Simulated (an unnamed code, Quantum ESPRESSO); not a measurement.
# KMgF3, cubic perovskite type, strained in the (001) plane: the gap on the mesh at a withheld member of a series

**Set-up.** Quantum ESPRESSO 7.5, PBE, GBRV ultrasoft. The cubic cell is relaxed first; each member is held at its strain in the plane while the axis along [001] relaxes. pwcond (ikind = 0) gives the complex bands along [001] at three points across. Fixed occupations. The series steps biaxial strain in the plane.

| biaxial strain in the plane | gap on the mesh (eV) |
| --- | --- |
| -4 % | 7.287 |
| -3 % | 7.208 |
| -2 % | 7.125 |
| -1 % | 7.038 |
| 1 % | 6.847 |
| 2 % | 6.748 |
| 3 % | 6.649 |
| 4 % | 6.550 |

**Question.** What is the gap on the mesh at 0 %?

By hand: The rows at -1 % and 1 % give a slope of (6.847 − (7.038))/(1 − (−1)) = −0.0955, so a straight line gives 6.943 eV. A parabola through these and the row at -2 % gives 6.945 eV.

What the calculation gave: 6.948 eV. The line misses by −0.005 and the parabola by −0.003 eV.

Caveats: Atoms keep their symmetric sites, so polar or tilted distortions are left out; semilocal gaps and decay constants are too small; no spin-orbit coupling; three points across.

Measured cost of this study's runs, whether or not they are used above (PBE, KMgF3, 5 atoms), all on 4 MPI ranks of Arm Neoverse V1, shared host:

| program | run | k-mesh | cutoff | runs | wall time |
| --- | --- | --- | --- | --- | --- |
| Quantum ESPRESSO's pw.x | cell relaxation | 6×6×6 | 50 Ry | 9 | 16 to 82 s each |
| Quantum ESPRESSO's pw.x | SCF | 6×6×6 | 40 Ry | 9 | 5.1 to 10 s each |
| Quantum ESPRESSO's pwcond.x | complex bands | – | – | 9 | 2.5 to 3 min each |

Each time is that of one step. Some steps read the files of earlier runs, which need not all be listed here.
